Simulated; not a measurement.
# What SrZrO3 (model cell, started as cubic perovskite with Zr in the octahedra) distorts into

Aim: this structure of SrZrO3 (model cell, started as cubic perovskite with Zr in the octahedra) is to be tested for unstable modes, and one is followed downhill.

Program: an electronic-structure code. Level of theory: DFT LDA, scalar-relativistic, plane waves, PAW; PAW set soft_1. Results are calculated unless marked as measured.

The structure was built from a prototype and need not be the compound's stable phase.

**1. Set-up**

Symmetry: Pm-3m, No. 221, cubic system. The conventional cell has a = 4.096 Å, b = 4.096 Å, c = 4.096 Å, α = 90.00°, β = 90.00°, γ = 90.00°. Sr has 12 O at 2.90 Å nearest. Zr has 6 O at 2.05 Å nearest. O has 2 Zr at 2.05 Å and 4 Sr at 2.90 Å nearest. Farther neighbours and most contacts between anions are not listed.

**2. The dispersion**

The cell comes from relaxations at this level that are not shown. Stability and thermal properties need the whole zone. Linear response on a 4×4×4 q mesh gives force constants as far as a supercell of that size would, and the tensors from the zone-centre run are typed in so that the long-range dipole term is interpolated apart.

The input, input.yaml:

```yaml
crystal:
  lattice:
    - [4.0956561794, 0.0, 0.0]
    - [0.0, 4.0956561794, 0.0]
    - [0.0, 0.0, 4.0956561794]
  atoms:
    - { symbol: Sr, position: [0.0, 0.0, 0.0] }
    - { symbol: Zr, position: [0.5, 0.5, 0.5] }
    - { symbol: O, position: [0.5, 0.5, 0.0] }
    - { symbol: O, position: [0.5, 0.0, 0.5] }
    - { symbol: O, position: [0.0, 0.5, 0.5] }
kpoints:
  mp_grid: { grid: [8, 8, 8] }
hamiltonian:
  xc: lda
  pseudopotentials: { kind: paw, paw: { folder: soft_1 }, xc_functional: pbe }
scf:
  occupations: { method: fixed }
output:
  eigenvalues: true
phonons:
  method: dfpt
  qmesh: [4, 4, 4]
  temperatures: { t_max: 1000, t_step: 50 }
  qpath:
    path:
      - [[0.0, 0.0, 0.0], [0.0, 0.5, 0.0], [0.5, 0.5, 0.0], [0.0, 0.0, 0.0], [0.5, 0.5, 0.5], [0.0, 0.5, 0.0]]
      - [[0.5, 0.5, 0.5], [0.5, 0.5, 0.0]]
    npoints: 10
  non_analytic_term:
    high_frequency_dielectric_tensor: [[4.6136, 0.0, 0.0], [0.0, 4.6136, 0.0], [0.0, 0.0, 4.6136]]
    born_effective_charges:
      - { species: Sr, tensor: [[2.5732, 0.0, 0.0], [0.0, 2.5732, 0.0], [0.0, 0.0, 2.5732]] }
      - { species: Zr, tensor: [[5.9955, 0.0, 0.0], [0.0, 5.9955, 0.0], [0.0, 0.0, 5.9955]] }
      - { species: O, tensor: [[-1.8704, 0.0, 0.0], [0.0, -1.8704, 0.0], [0.0, 0.0, -4.8279]] }
      - { species: O, tensor: [[-1.8704, 0.0, 0.0], [0.0, -4.8279, 0.0], [0.0, 0.0, -1.8704]] }
      - { species: O, tensor: [[-4.8279, 0.0, 0.0], [0.0, -1.8704, 0.0], [0.0, 0.0, -1.8704]] }
    source: "zone-centre run at this cell"
```

Run with:

```sh
$ dft run input.yaml --threads 4 --pin off --max-ram 16384MiB --backend cpu --events-out ev --progress --plain --runs-dir out
```

Numbers of over 12 decimals in the logs are rounded to 6 here.

Output:

```text
Engine: dft, x86_64-unknown-linux-gnu
Pseudopotentials: kind: paw
Pseudopotential: Sr, paw, valence charge 10, recommended cutoff 420 eV (normal), soft_1/Sr.paw
Pseudopotential: Zr, paw, valence charge 12, recommended cutoff 420 eV (normal), soft_1/Zr.paw
Pseudopotential: O, paw, valence charge 6, recommended cutoff 420 eV (normal), soft_1/O.paw
Functional definition: SPW92
  exchange = slater_x
  correlation = pw_c
Crystal: 5 atoms, lattice volume = 68.702 Å³
Basis set: ecut = 420 eV, 1357 PW (Γ), exchange–correlation on 60×60×60 points (8 copies of the dense FFT grid, shifted against one another)
Bands: 25, of which v1, the nominal top of the filled ones, is band 20 counted from 1 (19 counted from 0)
Symmetry: 48 space group operations
k-points: 35 of 512
Non-local potential: Sr, projectors of the file, l = 0: 3, l = 1: 2, l = 2: 2
Non-local potential: Zr, projectors of the file, l = 0: 3, l = 1: 2, l = 2: 2, l = 3: 1
Non-local potential: O, projectors of the file, l = 0: 2, l = 1: 2, l = 2: 1
PAW form: soft (Blöchl's): semilocal exchange-correlation on the pseudo side does not see the compensation charge
PAW frozen core: Sr, regenerated for the run's functional, and the local potential with it (the file was generated under x = pbe(κ = 0.804, μ = 0.219515), c = pbe(β = 0.066725))
PAW frozen core: Zr, regenerated for the run's functional, and the local potential with it (the file was generated under x = pbe(κ = 0.804, μ = 0.219515), c = pbe(β = 0.066725))
PAW frozen core: O, regenerated for the run's functional, and the local potential with it (the file was generated under x = pbe(κ = 0.804, μ = 0.219515), c = pbe(β = 0.066725))
PAW one-centre angular grid: Sr, 110 points (default); XC on 64 Gauss nodes
PAW one-centre angular grid: Zr, 590 points (default); XC on 64 Gauss nodes
PAW one-centre angular grid: O, 110 points (default); XC on 64 Gauss nodes
Initial density: superposition of atomic densities (chi_scale 0.1, normalization cell, long waves kept (reshape's long-wave potential 0.00 eV rms))
Initial wavefunctions: pseudopotential atomic-orbital guess
Functional: x = slater, c = lda
SCF iter   1: F=—  HF=-9197.177080 eV  |F-HF|=—  |Δ(HF+E_count)|=         —  Δρ=5.65e-2  dr2=1.50e0  ethr=3.10e-3  ⟨swp⟩=5.5  Hψ=4085  notcnv=0  defer=76
preconditioner: auto → Resta (q_TF=auto, 2.493 Å⁻¹)  ε∞=3.7  [insulator: Δε(μ)=2.746 eV  Ē_g=16.310 eV  n_scr=18 (ndim 8)  ℏωp=26.9 eV  f_vac=0.000  ε∞_Penn≈3.7]
SCF iter   2: F=—  HF=-9196.918664 eV  |F-HF|=—  |Δ(HF+E_count)|=   2.58e-1  Δρ=2.56e-2  dr2=4.00e-1  ethr=3.10e-3  ⟨swp⟩=2.9  Hψ=1827  notcnv=0  defer=76
SCF iter   3: F=—  HF=-9196.871099 eV  |F-HF|=—  |Δ(HF+E_count)|=   4.76e-2  Δρ=1.40e-2  dr2=8.63e-2  ethr=9.99e-4  ⟨swp⟩=2.3  Hψ=1480  notcnv=0  defer=90
SCF iter   4: F=—  HF=-9196.856936 eV  |F-HF|=—  |Δ(HF+E_count)|=   1.42e-2  Δρ=2.84e-3  dr2=3.36e-3  ethr=2.16e-4  ⟨swp⟩=2.5  Hψ=1506  notcnv=0  defer=92
SCF iter   5: F=—  HF=-9196.857585 eV  |F-HF|=—  |Δ(HF+E_count)|=   6.49e-4  Δρ=2.73e-4  dr2=3.98e-5  ethr=8.39e-6  ⟨swp⟩=2.0  Hψ=1591  notcnv=0  defer=97
SCF iter   6: F=—  HF=-9196.857603 eV  |F-HF|=—  |Δ(HF+E_count)|=   1.80e-5  Δρ=7.36e-5  dr2=3.73e-6  ethr=9.96e-8  ⟨swp⟩=2.1  Hψ=1446  notcnv=0  defer=89
SCF iter   7: F=—  HF=-9196.857612 eV  |F-HF|=—  |Δ(HF+E_count)|=   8.26e-6  Δρ=1.40e-5  dr2=1.70e-7  ethr=9.32e-9  ⟨swp⟩=2.1  Hψ=1148  notcnv=0  defer=83
SCF iter   8: F=—  HF=-9196.857612 eV  |F-HF|=—  |Δ(HF+E_count)|=   8.15e-9  Δρ=2.43e-6  dr2=3.95e-9  ethr=4.25e-10  ⟨swp⟩=2.2  Hψ=1275  notcnv=0  defer=83
SCF iter   9: F=—  HF=-9196.857612 eV  |F-HF|=—  |Δ(HF+E_count)|=  1.86e-10  Δρ=3.80e-7  dr2=5.63e-11  ethr=9.88e-12  ⟨swp⟩=2.1  Hψ=1489  notcnv=0  defer=83
SCF iter  10: F=-9196.857612 eV  HF=-9196.857612 eV  |F-HF|=3.64e-12  |Δ(HF+E_count)|=  1.82e-11  Δρ=3.92e-8  dr2=8.64e-13  ethr=1.00e-12  ⟨swp⟩=15.2  Hψ=6272  notcnv=0
SCF 1 converged in 10 iterations: F = -9196.857612 eV  dr2 = 8.64e-13
  greatest PAW one-centre occupation: 0.995 electrons in one spin orbital (limit 2), on the Zr atom at site 1 (counted from 0), in its partial waves of l = 0
NSCF: frozen V_eff on 35 k-points
NSCF: frozen V_eff on 125 k-points
DFPT response loops at q = (0, 0, 0) (fractional): preconditioner auto → none (the input reference at scf.mixing.eps_inf says where Resta's filter doesn't serve); β = 0.50; Broyden in place of MSR1
NSCF: frozen V_eff on 400 k-points
DFPT response loops at q = (0, 0, 0.25) (fractional): preconditioner auto → Resta (q_TF=auto, 2.493 Å⁻¹)  ε∞=4.2 (no band partly filled); β = 1.00, the filter's whole step (`scf.mixing.beta` (0.50) is not read by the response loops at its default; to damp them type it under 1.00, their step now; it binds the ground state too); Broyden in place of MSR1
NSCF: frozen V_eff on 250 k-points
DFPT response loops at q = (0, 0, -0.5) (fractional): mixed as the last ones told, above
NSCF: frozen V_eff on 640 k-points
DFPT response loops at q = (0, 0.25, 0.25) (fractional): mixed as the last ones told, above
NSCF: frozen V_eff on 400 k-points
DFPT response loops at q = (0, 0.25, -0.5) (fractional): mixed as the last ones told, above
NSCF: frozen V_eff on 250 k-points
DFPT response loops at q = (0, -0.5, -0.5) (fractional): mixed as the last ones told, above
NSCF: frozen V_eff on 1024 k-points
DFPT response loops at q = (0.25, 0.25, 0.25) (fractional): preconditioner auto → none (the input reference at scf.mixing.eps_inf says where Resta's filter doesn't serve); β = 0.50; Broyden in place of MSR1
NSCF: frozen V_eff on 640 k-points
DFPT response loops at q = (0.25, 0.25, -0.5) (fractional): preconditioner auto → Resta (q_TF=auto, 2.493 Å⁻¹)  ε∞=4.2 (no band partly filled); β = 1.00, the filter's whole step (`scf.mixing.beta` (0.50) is not read by the response loops at its default; to damp them type it under 1.00, their step now; it binds the ground state too); Broyden in place of MSR1
NSCF: frozen V_eff on 400 k-points
DFPT response loops at q = (0.25, -0.5, -0.5) (fractional): mixed as the last ones told, above
NSCF: frozen V_eff on 250 k-points
DFPT response loops at q = (-0.5, -0.5, -0.5) (fractional): preconditioner auto → none (the input reference at scf.mixing.eps_inf says where Resta's filter doesn't serve); β = 0.50; Broyden in place of MSR1
SCF converged after 10 iterations
Free energy (F): -9196.857612 eV
Harris-Foulkes:  -9196.857612 eV  (|F-HF|=3.64e-12)
Internal energy: -9196.857612 eV  (E = F + TS)
E sigma→0 (E₀):  -9196.857612 eV
Fermi energy:    9.115128 eV
--- Per-component energies (eV) ---
  E_band       = -163.403113
  E_kinetic    = 1057.759765
  E_local      = -2245.298512  (includes V_loc(G=0)·N_el)
  E_nonlocal   = 476.047066
  E_hartree    = 718.547603
  E_xc         = -541.985068
  E_vxc        = -614.340686  (∫ρ·V_xc dr)
  E_paw        = -5906.176364  (= ΣΔE_a)
  E_vpaw       = -274.668264  (= ΣTr[D̂ρ^β])
  E_aug_tail   = 0.002331  (compensation charges beyond the density's cutoff)
  E_ewald      = -2756.709732
  E_core_change = 0.955299  (= ΣΔE_core)
  E_smearing   = -0.000000  (= −TS)
  E_closure    = 0.000000  (closes the sum)
  Σ components = -9196.857612   (vs F -9196.857612, Δ=0.00e0)
--- Band table (eV; the first three rows and the last of 35) ---
  k-point 0: bands = [... 16 lower, 8.0471, 8.8935, 8.8935, 8.8935, 12.4444, 12.4444, 12.4444, 13.7462, ... 1 higher]
  k-point 1: bands = [... 16 lower, 7.9294, 8.3630, 8.8547, 8.8547, 12.5036, 12.8305, 12.8305, 14.0813, ... 1 higher]
  k-point 2: bands = [... 16 lower, 7.5511, 7.6705, 8.8007, 8.8007, 12.6594, 13.7390, 13.7390, 14.6915, ... 1 higher]
  k-point 34: bands = [... 16 lower, 5.5662, 9.1151, 9.1151, 9.1151, 15.2975, 15.2975, 15.2975, 16.6864, ... 1 higher]
--- Phonons (Γ-DFPT): 4 representative perturbations + reference (Σ response iterations 12) ---
  ASR residual: 5.887e-5 → 0.000e0 eV/Å²; symmetrization residual: 1.669e-6 eV/Å²
  ASR residual per site (eV/Å²): 5.89e-5 2.29e-5 9.25e-6 9.25e-6 9.25e-6
  Γ frequencies (cm⁻¹): -95.58 -95.58 -95.58 0.00 0.00 0.00 54.28 54.28 54.28 192.11 192.11 192.11 593.34 593.34 593.34
--- Phonons (arbitrary-q DFPT): 10 irreducible q on the 4×4×4 mesh ---
  q = [0.0000, 0.0000, 0.0000] (star 1, of the zone-centre solve; hermiticity 1.83e-7, symmetrization 8.20e-14): -95.58 -95.58 -95.58 -0.00 -0.00 0.00 54.28 54.28 54.28 192.11 192.11 192.11 593.34 593.34 593.34
  q = [0.0000, 0.0000, 0.2500] (star 6, 9 solved perturbations in 1560 linear systems a pass and spin channel, the states on 200 of 512 k-point pairs; hermiticity 1.54e-7, symmetrization 6.78e-14): -64.30 -64.30 38.07 38.07 102.81 115.30 137.30 137.30 176.99 196.32 196.32 373.67 590.08 590.08 797.67
  q = [0.0000, 0.0000, -0.5000] (star 3, 9 solved perturbations in 975 linear systems a pass and spin channel, the states on 125 of 512 k-point pairs; hermiticity 1.55e-7, symmetrization 3.34e-14): 26.72 26.72 38.48 38.48 131.72 140.91 159.03 159.03 214.84 222.77 222.77 410.76 586.52 586.52 805.10
  q = [0.0000, 0.2500, 0.2500] (star 12, 9 solved perturbations in 2460 linear systems a pass and spin channel, the states on 320 of 512 k-point pairs; hermiticity 1.27e-7, symmetrization 7.90e-15): -104.72 -60.57 -18.86 68.79 108.37 137.99 160.70 166.25 197.46 244.67 286.05 374.84 586.90 623.86 818.51
  q = [0.0000, 0.2500, -0.5000] (star 12, 15 solved perturbations on 200 of 512 k-point pairs; hermiticity 1.38e-7, symmetrization 2.24e-14): -122.84 -31.76 -22.43 46.31 121.59 149.88 182.68 184.27 222.45 290.62 310.14 399.41 583.43 629.06 829.48
  q = [0.0000, -0.5000, -0.5000] (star 3, 9 solved perturbations in 975 linear systems a pass and spin channel, the states on 125 of 512 k-point pairs; hermiticity 9.09e-8, symmetrization 1.57e-14): -182.87 -65.96 -65.96 59.68 136.69 179.82 179.82 222.18 222.18 361.70 361.70 373.75 580.07 642.87 847.32
  q = [0.2500, 0.2500, 0.2500] (star 8, 4 solved perturbations in 1376 linear systems a pass and spin channel, the states on 512 of 512 k-point pairs; hermiticity 1.36e-7, symmetrization 5.84e-14): -118.02 -89.47 -89.47 49.01 49.01 74.02 229.97 237.53 237.53 294.58 294.58 372.02 619.52 619.52 837.26
  q = [0.2500, 0.2500, -0.5000] (star 12, 9 solved perturbations in 2460 linear systems a pass and spin channel, the states on 320 of 512 k-point pairs; hermiticity 1.28e-7, symmetrization 4.56e-14): -140.72 -105.90 -90.03 42.47 43.28 75.39 231.75 249.43 298.73 312.01 314.64 388.22 615.13 629.30 848.85
  q = [0.2500, -0.5000, -0.5000] (star 6, 9 solved perturbations in 1560 linear systems a pass and spin channel, the states on 200 of 512 k-point pairs; hermiticity 1.34e-7, symmetrization 1.50e-14): -188.74 -128.02 -128.02 54.90 54.90 59.07 247.14 297.18 297.18 356.89 356.89 363.31 616.43 637.58 863.31
  q = [-0.5000, -0.5000, -0.5000] (star 1, 4 solved perturbations in 350 linear systems a pass and spin channel, the states on 125 of 512 k-point pairs; hermiticity 2.43e-9, symmetrization 9.85e-14): -194.57 -194.57 -194.57 54.37 54.37 54.37 325.96 325.96 325.96 352.47 352.47 352.47 632.18 632.18 876.05
  sum rule: each row above includes the acoustic sum rule's correction from the zone centre's row sums; it moved no ω² by more than (0.43 cm⁻¹)²
  mesh force constants: q→R imaginary residual 1.29e-18; ASR residual 5.887e-5 → 0.000e0 eV/Å²; symmetrization residual 1.776e-14 eV/Å²
  interpolated dispersion: 63 rows × 15 modes
  density of states and harmonic sums: on the 16×16×16 q-mesh, interpolated from the force constants of a 4×4×4 supercell (with the dipole–dipole term of supplied tensors)
  largest difference from the sums on the solved wave vectors: F 4.87e-2 eV, S 6.63e-5 and C_V 1.78e-5 eV/K
  zero-point energy: 0.242331 eV/cell   skipped modes (ω ≤ 0): 425, of them read as no rigid motion or as one in doubt: 422 (2.608e0 modes/cell left out, lowest -194.57 cm⁻¹)   left out of the sums: 1.74e-1 of the cell's modes: C_V's classical limit lies that fraction below 3 k_B per atom; for a crystal, a wire or a layer, F and S can be off by more, and a phonons.interpolated_qmesh denser along its periods is the remedy for the sampling
```

Elapsed: 4.6 min, on 4 threads of Intel Xeon 6975P-C (Granite Rapids), shared host; peak memory 2.2 GiB; 18 min of CPU time.

Numbers from this step:

```
gap on the k-mesh                                       : 3.329 eV
volume per atom                                         : 13.74 Å³
sum-rule residual before enforcement                    : 5.89e-5 eV/Å²
lowest frequency on the path                            : -194.6 cm⁻¹
point group                                             : m-3m
highest frequency on the path or at a solved wavevector : 876.0 cm⁻¹
highest optical mode at the zone centre (no LO-TO term) : 593.3 cm⁻¹
lowest optical zone-centre mode                         : -95.58 cm⁻¹
lowest mode on the q mesh (acoustic modes at Γ apart)   : -194.6 cm⁻¹
```

Frequencies (cm⁻¹) solved at each irreducible wavevector; negative means imaginary. Frequencies by wavevector, by row:

```
q in reciprocal lattice units  star  mode 1  mode 2  mode 3  mode 4  mode 13  mode 14  mode 15
                        0 0 0     1   -95.6   -95.6   -95.6       0    593.3    593.3    593.3
                     0 0 0.25     6   -64.3   -64.3    38.1    38.1    590.1    590.1    797.7
                     0 0 -0.5     3    26.7    26.7    38.5    38.5    586.5    586.5    805.1
                  0 0.25 0.25    12  -104.7   -60.6   -18.9    68.8    586.9    623.9    818.5
                  0 0.25 -0.5    12  -122.8   -31.8   -22.4    46.3    583.4    629.1    829.5
                  0 -0.5 -0.5     3  -182.9     -66     -66    59.7    580.1    642.9    847.3
               0.25 0.25 0.25     8    -118   -89.5   -89.5      49    619.5    619.5    837.3
               0.25 0.25 -0.5    12  -140.7  -105.9     -90    42.5    615.1    629.3    848.9
               0.25 -0.5 -0.5     6  -188.7    -128    -128    54.9    616.4    637.6    863.3
               -0.5 -0.5 -0.5     1  -194.6  -194.6  -194.6    54.4    632.2    632.2      876
```

Interpolated from a 4×4×4 q mesh, with the LO-TO term (at Γ the limit along the path; where Γ stands inside the path, tables give the limit on arrival). Phonon branches along the path, in cm⁻¹:

```
    point  branch 1  branch 2  branch 3  branch 4  branch 12  branch 13  branch 14  branch 15
        Γ       -96       -96         0         0        340        593        593        785
  halfway       -64       -64        38        38        374        590        590        798
        X        27        27        38        38        411        586        586        805
  halfway      -123       -32       -22        46        399        583        629        830
        M      -183       -66       -66        60        374        580        643        847
  halfway      -105       -61       -19        69        375        587        624        818
        Γ       -96       -96         0         0        340        593        593        785
  halfway      -118       -90       -90        49        372        620        620        837
        R      -195      -195      -195        54        352        632        632        876
  halfway      -141      -106       -90        42        388        615        629        849
        X        27        27        38        38        411        586        586        805
jump to R      -195      -195      -195        54        352        632        632        876
  halfway      -189      -128      -128        55        363        616        638        863
        M      -183       -66       -66        60        374        580        643        847
```

Symmetry leaves 10 wavevectors to solve. The lowest mode among them, the acoustic zeros apart, lies at q = (-0.5, -0.5, -0.5) and is imaginary, 194.6i cm⁻¹, so the energy falls along it.

**3. The mode frozen in, largest atomic shift 0 Å**

The mode followed lies at q = (-0.5, -0.5, -0.5) with frequency 194.6i cm⁻¹ and is 3-fold degenerate, the softest among the wavevectors solved. At small amplitude the distorted cell has space group no. 140 by a symmetry search on the positions. The undistorted cell that holds it gives the zero of energy on the same k mesh.

System of this step: SrZrO3 (model cell, started as cubic perovskite with Zr in the octahedra). Symmetry: Pm-3m, No. 221, cubic system. The conventional cell has a = 4.096 Å, b = 4.096 Å, c = 4.096 Å, α = 90.00°, β = 90.00°, γ = 90.00°. Nearest to Sr lie 12 O at 2.90 Å. Nearest to Zr lie 6 O at 2.05 Å. O has 2 Zr at 2.05 Å and 4 Sr at 2.90 Å nearest. Farther neighbours and most contacts between anions are not listed.

The input, input.yaml:

```yaml
crystal:
  lattice:
    - [4.0956561794, 4.0956561794, 0.0]
    - [4.0956561794, 0.0, 4.0956561794]
    - [4.0956561794, 0.0, -4.0956561794]
  atoms:
    - { symbol: Sr, position: [0.0, 0.0, 0.0] }
    - { symbol: Sr, position: [0.0, 0.5, 0.5] }
    - { symbol: Zr, position: [0.5, 0.25, 0.75] }
    - { symbol: Zr, position: [0.5, 0.75, 0.25] }
    - { symbol: O, position: [0.5, 0.0, 0.0] }
    - { symbol: O, position: [0.5, 0.5, 0.5] }
    - { symbol: O, position: [0.0, 0.5, 0.0] }
    - { symbol: O, position: [0.0, 0.0, 0.5] }
    - { symbol: O, position: [0.5, 0.0, 0.5] }
    - { symbol: O, position: [0.5, 0.5, 0.0] }
kpoints:
  mp_grid: { grid: [6, 6, 6] }
hamiltonian:
  xc: lda
  pseudopotentials: { kind: paw, paw: { folder: soft_1 }, xc_functional: pbe }
scf:
  occupations: { method: gaussian, width: 0.02 }
output:
  forces: true
  stress: true
  eigenvalues: true
```

Output:

```text
[...]
Crystal: 10 atoms, lattice volume = 137.404 Å³
Basis set: ecut = 420 eV, 2733 PW (Γ)
Bands: 50, of which v1, the nominal top of the filled ones, is band 40 counted from 1 (39 counted from 0)
Symmetry: 96 space group operations
[...]
k-points: 16 of 216
[...]
k-point 0: bands = [... 36 lower, 8.8934, 9.1151, 9.1151, 9.1151, 12.4444, 12.4444, 12.4444, 13.7462, ... 5 higher]
  k-point 1: bands = [... 36 lower, 8.6374, 8.9415, 8.9415, 9.0351, 12.7759, 12.8070, 12.8070, 14.1891, ... 5 higher]
  k-point 2: bands = [... 36 lower, 8.2917, 8.5682, 8.5682, 8.8235, 13.5376, 13.5376, 13.6301, 15.0579, ... 5 higher]
  k-point 15: bands = [... 36 lower, 8.1456, 8.5280, 8.6494, 8.8343, 13.5091, 14.6359, 15.1292, 15.1858, ... 5 higher]
[key lines of the parts left out:]
SCF converged after 8 iterations
Free energy (F): -18393.715314 eV
Fermi energy:    10.779764 eV
P = ⅓ Tr σ = -0.0029 GPa (-0.029 kbar)
```

Wall time 1 s (4 threads); peak memory 0.55 GiB; 3.5 s of CPU time.

Numbers from this step:

* pressure: -0.002924 GPa
* energy from the undistorted cell: 0 meV/atom

At this level the gap is 3.33 eV on the k-mesh of the self-consistent run, which can miss the band edges.

(Continued in part 2 of 3.)

[Logs are printed without paths, hosts, clocks, repeated set-up lines and the standing remarks that a program may print on its own settings, such as how far it seeks lower states.]

[Hosts, paths, dates, database ids (printed as entryN), source tags and the programs' standing remarks are cut or masked in the printed files.]
